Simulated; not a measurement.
**Pt wire along [110], 2 atoms a period: bands by functional and under strain**

Wanted: the relaxed geometry and the bands of the Pt wire along [110], 2 atoms a period.

Program: an electronic-structure code. Level of theory: DFT PBE, plane waves, PAW; relaxation of a wire's period, in the first sound run; inputs show where later runs differ. Results are calculated unless marked as measured.

## Step 1: The structure

The cell holds 2 atoms: 2 Pt. Its edges and angles: a = 8.785 Å, b = 8.204 Å, c = 2.807 Å, α = 90.0°, β = 90.0°, γ = 90.0°. Vacuum lies along a and b. The structure's axis is c.

## Step 2: Relaxing the period

Band widths follow the bond lengths, so the wire is relaxed first. The atoms and the third cell vector are free; the box across stays fixed as vacuum. Moments are seeded so that a magnetic state can form if it lies lower. A Fermi-Dirac smearing is set since the result may be a metal. The pressure printed is a third of the stress's trace over the whole box, vacuum included; only the stress along the axis is relaxed.

Input file input.yaml:

```yaml
crystal:
  lattice:
    - [8.785, 0.0, 0.0]
    - [0.0, 8.204, 0.0]
    - [0.0, 0.0, 2.8072139213]
  atoms:
    - { symbol: Pt, position: [0.387023335, 0.414431984, 0.0], spin: 0.48 }
    - { symbol: Pt, position: [0.612976665, 0.585520107, 0.5], spin: 0.48 }
magnetization:
  spin_polarized: true
kpoints:
  mp_grid: { grid: [1, 1, 29] }
scf:
  occupations: { method: fermi_dirac, width: 0.05 }
hamiltonian:
  xc: pbe
relax:
  cell: { fix: [a, b, alpha, beta, gamma] }
  max_steps: 60
```

On the command line:

```bash
dft run input.yaml --threads 8 --pin off --max-ram 16384MiB --backend cpu --events-out ev --progress --plain --runs-dir out
```

Numbers of over 12 decimals in the logs are rounded to 6 here.

What it wrote:

```text
Engine: dft, aarch64-unknown-linux-gnu
Pseudopotentials: kind: paw
Pseudopotential: Pt, paw, valence charge 18, recommended cutoff 420 eV (normal), Pt.paw
Functional definition: PBE
  parameter kappa = 0.804
  parameter beta = 0.066725
  exchange = pbe_x(kappa = kappa, mu = beta*pi^2/3)
  correlation = pbe_c(beta = beta)
Crystal: 2 atoms, lattice volume = 202.322 Å³
Basis set: ecut = 420 eV, 3991 PW (Γ), exchange–correlation on 120×120×40 points (8 copies of the dense FFT grid, shifted against one another)
Bands: 23, of which v1, the nominal top of the filled ones, is band 18 counted from 1 (17 counted from 0)
Symmetry: 4 space group operations
Space group: P21/m (ITA 11), of the structure as read, at distance tolerance 5.9e-5 Å
Magnetic group: BNS 11.50 (UNI 57), of the structure as read, at distance tolerance 5.9e-5 Å
k-points: 15 of 29
Non-local potential: Pt, projectors of the file, l = 0: 3, l = 1: 2, l = 2: 2, l = 3: 1
PAW form: soft (Blöchl's): semilocal exchange-correlation on the pseudo side does not see the compensation charge
PAW one-centre angular grid: Pt, 590 points (default); XC on 64 Gauss nodes
Initial density: superposition of atomic densities (neutral atoms: chi_scale 0, normalization atom)
Starting moments: Σ|m| = 0.96 μB on 2 of 2 sites
Initial wavefunctions: pseudopotential atomic-orbital guess
Functional: x = pbe(κ = 0.804, μ = 0.219515), c = pbe(β = 0.066725)
SCF iter   1: F=—  HF=-25041.432343 eV  |F-HF|=—  |Δ(HF+E_count)|=         —  Δρ=1.36e-2 (↑1.23e-2 ↓1.36e-2)  dr2=1.54e0  dr2_m=1.67e-2  M=0.884 μB ∫|m|=0.889 μB  β_m=0.30  ethr=3.10e-3  ⟨swp⟩=6.0  Hψ=3059  notcnv=0
Mixer restart at iter 1: flushing history
preconditioner: auto → LDOS  [metal: Δε(μ)=0.011 eV  Ē_g=5.300 eV  σ=0.050 eV  W_gap=0.05  n_scr=20 (ndim 8)  ℏωp=11.7 eV  f_vac=0.661  D(μ)=7.20/eV (n_scr^D=54)]
spin=Collinear: LDOS preconditioning applied to the charge; magnetization (m = ρ↑ − ρ↓) channel mixes plain (no charge-response kernel on spin).
SCF iter   2: F=—  HF=-25041.279066 eV  |F-HF|=—  |Δ(HF+E_count)|=   1.53e-1  Δρ=8.03e-3 (↑7.20e-3 ↓8.03e-3)  dr2=3.94e-1  dr2_m=1.20e-2  M=0.880 μB ∫|m|=0.885 μB  β_m=0.45  ethr=3.10e-3  ⟨swp⟩=2.8  Hψ=1345  notcnv=0  defer=6
SCF iter   3: F=—  HF=-25041.353344 eV  |F-HF|=—  |Δ(HF+E_count)|=   7.43e-2  Δρ=2.90e-3 (↑2.21e-3 ↓2.90e-3)  dr2=2.11e-2  dr2_m=3.68e-3  M=0.884 μB ∫|m|=0.892 μB  β_m=0.60  ethr=1.10e-3  ⟨swp⟩=2.0  Hψ=1123  notcnv=0  defer=6
SCF iter   4: F=—  HF=-25041.383720 eV  |F-HF|=—  |Δ(HF+E_count)|=         —  Δρ=9.75e-4 (↑6.48e-4 ↓9.75e-4)  dr2=1.80e-3  dr2_m=6.57e-4  M=0.893 μB ∫|m|=0.904 μB  β_m=0.60  ethr=5.87e-5  ⟨swp⟩=2.5  Hψ=1336  notcnv=0  defer=6
Mixer restart at iter 4: flushing history
SCF iter   5: F=—  HF=-25041.386132 eV  |F-HF|=—  |Δ(HF+E_count)|=   2.41e-3  Δρ=5.92e-4 (↑3.64e-4 ↓5.92e-4)  dr2=6.65e-4  dr2_m=2.72e-4  M=0.898 μB ∫|m|=0.909 μB  β_m=0.80  ethr=5.01e-6  ⟨swp⟩=2.8  Hψ=1174  notcnv=0  defer=6
SCF iter   6: F=—  HF=-25041.387113 eV  |F-HF|=—  |Δ(HF+E_count)|=   9.80e-4  Δρ=1.72e-4 (↑1.48e-4 ↓1.72e-4)  dr2=1.91e-4  dr2_m=2.12e-5  M=0.905 μB ∫|m|=0.917 μB  β_m=0.72  ethr=1.85e-6  ⟨swp⟩=2.0  Hψ=1145  notcnv=0  defer=6
SCF iter   7: F=—  HF=-25041.387093 eV  |F-HF|=—  |Δ(HF+E_count)|=   1.97e-5  Δρ=5.43e-5 (↑5.43e-5 ↓4.67e-5)  dr2=7.43e-6  dr2_m=3.24e-6  M=0.908 μB ∫|m|=0.919 μB  β_m=0.75  ethr=5.30e-7  ⟨swp⟩=2.0  Hψ=997  notcnv=0  defer=6
SCF iter   8: F=—  HF=-25041.387058 eV  |F-HF|=—  |Δ(HF+E_count)|=   3.45e-5  Δρ=2.75e-5 (↑2.75e-5 ↓2.04e-5)  dr2=1.14e-6  dr2_m=8.43e-7  M=0.909 μB ∫|m|=0.921 μB  β_m=0.85  ethr=2.06e-8  ⟨swp⟩=2.1  Hψ=1108  notcnv=0  defer=6
SCF iter   9: F=—  HF=-25041.387059 eV  |F-HF|=—  |Δ(HF+E_count)|=   8.28e-7  Δρ=8.47e-6 (↑6.10e-6 ↓8.47e-6)  dr2=5.49e-8  dr2_m=9.04e-8  M=0.911 μB ∫|m|=0.922 μB  β_m=0.93  ethr=3.16e-9  ⟨swp⟩=2.2  Hψ=1175  notcnv=0  defer=6
SCF iter  10: F=—  HF=-25041.387059 eV  |F-HF|=—  |Δ(HF+E_count)|=   3.21e-8  Δρ=2.32e-6 (↑1.67e-6 ↓2.32e-6)  dr2=9.62e-9  dr2_m=3.22e-9  M=0.911 μB ∫|m|=0.922 μB  β_m=0.85  ethr=1.53e-10  ⟨swp⟩=2.0  Hψ=1208  notcnv=0  defer=6
SCF iter  11: F=—  HF=-25041.387059 eV  |F-HF|=—  |Δ(HF+E_count)|=   1.04e-9  Δρ=8.79e-7 (↑3.89e-7 ↓8.79e-7)  dr2=6.56e-10  dr2_m=5.25e-10  M=0.911 μB ∫|m|=0.922 μB  β_m=0.92  ethr=2.67e-11  ⟨swp⟩=1.9  Hψ=2047  notcnv=0
SCF iter  12: F=-25041.387059 eV  HF=-25041.387059 eV  |F-HF|=1.27e-10  |Δ(HF+E_count)|=  8.33e-10  Δρ=2.55e-7 (↑1.76e-7 ↓2.55e-7)  dr2=3.35e-10  dr2_m=2.88e-11  M=0.911 μB ∫|m|=0.922 μB  ethr=1.82e-12  ⟨swp⟩=3.0  Hψ=1588  notcnv=0
SCF 1 converged in 12 iterations: F = -25041.387059 eV  dr2 = 3.35e-10
  greatest PAW one-centre occupation: 1.000 electrons in one spin orbital (limit 2), on the Pt atom at site 1 (counted from 0), in its partial waves of l = 0
relax step   1: F+E_penalty+E_count = -25041.38705932 eV  Δ(F+E_penalty+E_count) = +0.000e0 eV  max|allowed force component| = 1.525e0 eV/Å  Δτ_max = 0.0000 Å  P = -3.738 GPa  Ω = 202.322 Å³  fix = [a, b, alpha, beta, gamma]  reactions: a -2.483, b -1.267 GPa; gamma +1.681 GPa/rad  (12 SCF iters, dr2 threshold 1.00e-7 eV, accepted)
Crystal: 2 atoms, lattice volume = 192.279 Å³
Basis set: ecut = 420 eV, 3771 PW (Γ), exchange–correlation on 120×120×40 points (8 copies of the dense FFT grid, shifted against one another)
Initial density: handed on by an earlier stage of this run
Starting moments: Σ|m| = 0.96 μB on 2 of 2 sites; this step starts from the density that it was given
Initial wavefunctions: those handed on with the density
iter 1 solved again at ethr=4.47e-4 eV; its pass at ethr=3.10e-3 eV (dr2=1.61e-1 eV) is discarded
SCF iter   1: F=—  HF=-25041.932617 eV  |F-HF|=—  |Δ(HF+E_count)|=         —  Δρ=8.66e-3 (↑8.56e-3 ↓8.66e-3)  dr2=1.64e-1  dr2_m=6.28e-2  M=0.546 μB ∫|m|=0.562 μB  β_m=0.30  ethr=4.47e-4  ⟨swp⟩=1.0  Hψ=4016  notcnv=0
preconditioner: auto → LDOS  [metal: Δε(μ)=0.032 eV  Ē_g=6.205 eV  σ=0.050 eV  W_gap=0.16  n_scr=20 (ndim 8)  ℏωp=12.0 eV  f_vac=0.687  D(μ)=5.86/eV (n_scr^D=32)]
spin=Collinear: LDOS preconditioning applied to the charge; magnetization (m = ρ↑ − ρ↓) channel mixes plain (no charge-response kernel on spin).
SCF iter   2: F=—  HF=-25041.905131 eV  |F-HF|=—  |Δ(HF+E_count)|=   2.75e-2  Δρ=5.86e-3 (↑5.60e-3 ↓5.86e-3)  dr2=5.72e-2  dr2_m=3.14e-2  M=0.561 μB ∫|m|=0.577 μB  β_m=0.54  ethr=4.47e-4  ⟨swp⟩=2.0  Hψ=817  notcnv=0
SCF iter   3: F=—  HF=-25041.902977 eV  |F-HF|=—  |Δ(HF+E_count)|=   2.15e-3  Δρ=1.26e-3 (↑1.04e-3 ↓1.26e-3)  dr2=1.51e-3  dr2_m=1.78e-3  M=0.579 μB ∫|m|=0.596 μB  β_m=0.63  ethr=1.59e-4  ⟨swp⟩=2.1  Hψ=1140  notcnv=0
[...]
relax step   4: F+E_penalty+E_count = -25042.19964635 eV  Δ(F+E_penalty+E_count) = -3.457e-2 eV  max|allowed force component| = 3.394e-1 eV/Å  Δτ_max = 0.0419 Å  P = +0.114 GPa  Ω = 176.041 Å³  energy of the carried Pulay correction = +1.856e-3 eV  fix = [a, b, alpha, beta, gamma]  reactions: a -0.634, b -0.339 GPa; gamma +0.426 GPa/rad  (10 SCF iters, dr2 threshold 2.00e-7 eV, accepted)
[...]
relax step   5: F+E_penalty+E_count = -25042.22343967 eV  Δ(F+E_penalty+E_count) = -2.379e-2 eV  max|allowed force component| = 1.459e-1 eV/Å  Δτ_max = 0.0432 Å  P = +0.191 GPa  Ω = 178.652 Å³  energy of the carried Pulay correction = +1.660e-3 eV  fix = [a, b, alpha, beta, gamma]  reactions: a +0.208, b +0.082 GPa; gamma -0.177 GPa/rad  (10 SCF iters, dr2 threshold 2.00e-7 eV, accepted)
[...]
relax step   6: F+E_penalty+E_count = -25042.22502468 eV  Δ(F+E_penalty+E_count) = -1.585e-3 eV  max|allowed force component| = 8.672e-3 eV/Å  Δτ_max = 0.0091 Å  P = -0.039 GPa  Ω = 178.778 Å³  energy of the carried Pulay correction = +1.651e-3 eV  fix = [a, b, alpha, beta, gamma]  reactions: a -0.054, b -0.049 GPa; gamma +0.008 GPa/rad  (9 SCF iters, dr2 threshold 2.00e-7 eV, accepted)
Basis set: ecut = 420 eV, 3515 PW (Γ), exchange–correlation on 120×120×36 points (8 copies of the dense FFT grid, shifted against one another)
Initial wavefunctions: pseudopotential atomic-orbital guess (no wavefunctions were taken with the density)
iter 1 solved again at ethr=5.41e-7 eV; its pass at ethr=3.10e-3 eV (dr2=1.95e-4 eV) is discarded
SCF iter   1: F=—  HF=-25042.221892 eV  |F-HF|=—  |Δ(HF+E_count)|=         —  Δρ=1.24e-4 (↑1.24e-4 ↓1.24e-4)  dr2=2.55e-5  dr2_m=3.88e-11  M=0.000 μB ∫|m|=0.000 μB  β_m=0.65  ethr=5.41e-7  ⟨swp⟩=3.1  Hψ=4932  notcnv=0
preconditioner: auto → LDOS  [metal: Δε(μ)=0.042 eV  Ē_g=6.448 eV  σ=0.050 eV  W_gap=0.21  n_scr=10 (ndim 8)  ℏωp=12.4 eV  f_vac=0.671  D(μ)=4.16/eV (n_scr^D=20)]
spin=Collinear: LDOS preconditioning applied to the charge; magnetization (m = ρ↑ − ρ↓) channel mixes plain (no charge-response kernel on spin).
SCF iter   2: F=—  HF=-25042.221900 eV  |F-HF|=—  |Δ(HF+E_count)|=   7.28e-6  Δρ=4.00e-5 (↑4.00e-5 ↓4.00e-5)  dr2=1.91e-6  dr2_m=2.63e-11  M=0.000 μB ∫|m|=0.000 μB  β_m=0.53  ethr=7.07e-8  ⟨swp⟩=2.8  Hψ=1251  notcnv=0
SCF iter   3: F=—  HF=-25042.221902 eV  |F-HF|=—  |Δ(HF+E_count)|=   2.79e-6  Δρ=1.73e-5 (↑1.72e-5 ↓1.73e-5)  dr2=4.44e-7  dr2_m=1.62e-11  M=0.000 μB ∫|m|=0.000 μB  β_m=0.61  ethr=5.32e-9  ⟨swp⟩=2.0  Hψ=990  notcnv=0
SCF iter   4: F=—  HF=-25042.221903 eV  |F-HF|=—  |Δ(HF+E_count)|=   7.08e-7  Δρ=3.74e-6 (↑3.66e-6 ↓3.74e-6)  dr2=5.53e-8  dr2_m=7.84e-12  M=0.000 μB ∫|m|=0.000 μB  β_m=0.63  ethr=1.23e-9  ⟨swp⟩=2.2  Hψ=1010  notcnv=0
SCF iter   5: F=—  HF=-25042.221903 eV  |F-HF|=—  |Δ(HF+E_count)|=   3.76e-8  Δρ=1.68e-6 (↑1.62e-6 ↓1.68e-6)  dr2=1.85e-8  dr2_m=4.51e-12  M=0.000 μB ∫|m|=0.000 μB  β_m=0.71  ethr=1.54e-10  ⟨swp⟩=2.0  Hψ=990  notcnv=0
SCF iter   6: F=—  HF=-25042.221903 eV  |F-HF|=—  |Δ(HF+E_count)|=   1.50e-8  Δρ=3.06e-7 (↑2.63e-7 ↓3.06e-7)  dr2=9.20e-10  dr2_m=1.58e-12  M=0.000 μB ∫|m|=0.000 μB  β_m=0.82  ethr=5.13e-11  ⟨swp⟩=2.3  Hψ=952  notcnv=0
SCF iter   7: F=—  HF=-25042.221903 eV  |F-HF|=—  |Δ(HF+E_count)|=   2.84e-8  Δρ=7.53e-8 (↑7.53e-8 ↓6.81e-8)  dr2=2.99e-11  dr2_m=4.70e-13  M=0.000 μB ∫|m|=0.000 μB  β_m=0.89  ethr=2.56e-12  ⟨swp⟩=2.0  Hψ=1006  notcnv=0
SCF iter   8: F=—  HF=-25042.221903 eV  |F-HF|=—  |Δ(HF+E_count)|=  6.18e-11  Δρ=2.55e-8 (↑2.55e-8 ↓1.56e-8)  dr2=2.24e-12  dr2_m=2.92e-13  M=0.000 μB ∫|m|=0.000 μB  β_m=0.94  ethr=1.00e-12  ⟨swp⟩=1.0  Hψ=690  notcnv=0
SCF iter   9: F=-25042.221903 eV  HF=-25042.221903 eV  |F-HF|=3.64e-12  |Δ(HF+E_count)|=  3.64e-12  Δρ=8.29e-9 (↑5.93e-9 ↓8.29e-9)  dr2=1.27e-13  dr2_m=4.15e-14  M=0.000 μB ∫|m|=0.000 μB  ethr=1.00e-12  ⟨swp⟩=4.0  Hψ=2640  notcnv=0
the starting moments were not kept: the SCF closed with an absolute magnetisation of 1.6e-6 μB, where they sum to 0.96 μB in size (2 sites). That is at most 0.1 of that sum. Measured as dr2_m measures the in/out step, that magnetisation stands 4.4e-13 eV from none, at or under the dr2_threshold of 2.0e-11 eV: it is no larger than a step whose dr2_m would equal this threshold.
SCF 7 converged in 9 iterations: F = -25042.221903 eV  dr2 = 1.27e-13
relax step   7: F+E_penalty+E_count = -25042.22190321 eV  Δ(F+E_penalty+E_count) = +3.121e-3 eV  max|allowed force component| = 8.094e-3 eV/Å  Δτ_max = 0.0000 Å  P = -0.036 GPa  Ω = 178.778 Å³  fix = [a, b, alpha, beta, gamma]  reactions: a -0.053, b -0.049 GPa; gamma +0.005 GPa/rad  stress off target by 5.38e-3 GPa on what of the cell is left free  SCF on the basis re-selected at this cell (its energy is not comparable with the rows above)  (9 SCF iters)
basis re-selected at this cell: Δ(F+E_penalty+E_count) = +3.121e-3 eV, ΔP = +0.003 GPa vs the last step (what re-selecting the basis moved, of the pressure what is left beyond the Pulay correction that the steps carried, after the strain that the cell walked since its last selection, with what the two solves' SCF thresholds leave and, on support functions, any second-order correction that the steps lacked; it is no measure of the basis error at this ecutwfc). The dense FFT grid was sized anew with the basis: this SCF ran on 60×60×18 points, the steps before it on 60×60×20, so part of this shift can come from that change (see relax.cell in the input reference). [rest of the remark cut]
SCF converged after 9 iterations
Magnetization: 0.0000 μB (18.0000 up, 18.0000 down)
Absolute magnetization: 0.0000 μB (∫|ρ↑−ρ↓|, with the PAW one-centre terms)
Spin contamination: 0.0000 ħ² per cell (⟨S²⟩ above its minimum at these occupations)
Per-site moments (μB) at R_I (Å): [(5.238969437485661e-7, 1.023225), (5.238969440485467e-7, 1.023225)]
Free energy (F): -25042.221903 eV
Harris-Foulkes:  -25042.221903 eV  (|F-HF|=3.64e-12)
Internal energy: -25042.188136 eV  (E = F + TS)
E sigma→0 (E₀):  -25042.205020 eV
Entropy (-TS):   -0.033767 eV (-16.884 meV/atom)
Fermi energy:    -0.956339 eV
--- Per-component energies (eV) ---
  E_band       = -1087.874505
  E_kinetic    = 1274.020857
  E_local      = -12228.861626  (includes V_loc(G=0)·N_el)
  E_nonlocal   = 402.790665
  E_hartree    = 5322.290783
  E_xc         = -519.400260
  E_vxc        = -599.568830  (∫ρ·V_xc dr)
  E_paw        = -18909.870961  (= ΣΔE_a)
  E_vpaw       = -580.837516  (= ΣTr[D̂ρ^β])
  E_aug_tail   = 0.000393  (compensation charges beyond the density's cutoff)
  E_ewald      = -383.157987
  E_smearing   = -0.033767  (= −TS)
  E_closure    = 0.000000  (closes the sum)
  Σ components = -25042.221903   (vs F -25042.221903, Δ=0.00e0)
--- Forces (eV/Å), atoms counted from 1 ---
  atom   1  Pt     0.00809427     0.00680968    -0.00000000
  atom   2  Pt    -0.00809427    -0.00680968     0.00000000
  max |Σ_I F_I| component: 0.00e0 eV/Å
--- Stress (GPa, compression-positive) ---
       -0.052715      -0.004615       0.000000
       -0.004615      -0.048926      -0.000000
        0.000000      -0.000000      -0.005385
  P = ⅓ Tr σ = -0.0357 GPa (-0.357 kbar)
--- Relaxed structure (6 steps of the walk, 6 accepted, 1 SCFs on fresh bases) ---
  F+E_penalty+E_count = -25042.22190321 eV   max|allowed force component| = 8.094e-3 eV/Å   (the final SCF, on the basis selected at the relaxed cell)
  cell:  # Å, volume = 178.7782 Å³
    - [8.785, 0, 0]
    - [0, 8.204, 0]
    - [0, 0, 2.480545]
  atoms:
    - { symbol: Pt, position: [0.391533, 0.418349, 1.2709003417399644e-18] }
    - { symbol: Pt, position: [0.608467, 0.581603, 0.500000] }
```

The job ended after 14 s (8 threads of Arm Neoverse V1, shared host; peak memory 0.6 GiB; 98 s of CPU time).

Step by step:

```tsv
step	energy less that of the first step (eV)	largest force component (eV/Å)	pressure (GPa)	volume (Å³)
1	0.0000	1.5248	-3.74	202.32
2	-0.5181	1.6076	0.90	192.28
3	-0.7780	0.2523	-1.25	184.79
4	-0.8126	0.3394	0.11	176.04
5	-0.8364	0.1459	0.19	178.65
6	-0.8380	0.0087	-0.04	178.78
7*	-0.8348	0.0081	-0.04	178.78
```

Relaxation steps marked * repeat the geometry before them on a plane-wave basis chosen anew for their cell, so energy and pressure can jump there.

The run keeps the 4 symmetry operations that it works with, so distortions that break them were not tested.

```tsv
cell as run	before	after	change
c (Å)	2.807	2.481	-11.6 %
```

The atoms that moved most (Å, along periodic axes as changes of fractional coordinates times the final cell, across vacuum about the mean position):

```tsv
atom	dx	dy	dz	length
Pt1	0.040	0.032	0.000	0.051
Pt2	-0.040	-0.032	0.000	0.051
```

Final coordinates:

```
Pt
1.0
     8.78500    0.00000    0.00000
     0.00000    8.20400    0.00000
     0.00000    0.00000    2.48055
Pt
2
Direct
  0.39153 0.41835 0.00000
  0.60847 0.58160 0.50000
```

This step gave:

| Quantity | Value |
| --- | --- |
| energy at zero smearing | -25042.2050 eV |
| cell length along the wire | 2.481 Å |

The cell's length comes to 2.481 Å with no moment.

(Part 1 of 3 ends here.)

[Logs are printed without paths, hosts, clocks, repeated set-up lines and the standing remarks that a program may print on its own settings, such as how far it seeks lower states.]

[Hosts, paths, dates, database ids (printed as entryN), source tags and the programs' standing remarks are cut or masked in the printed files.]
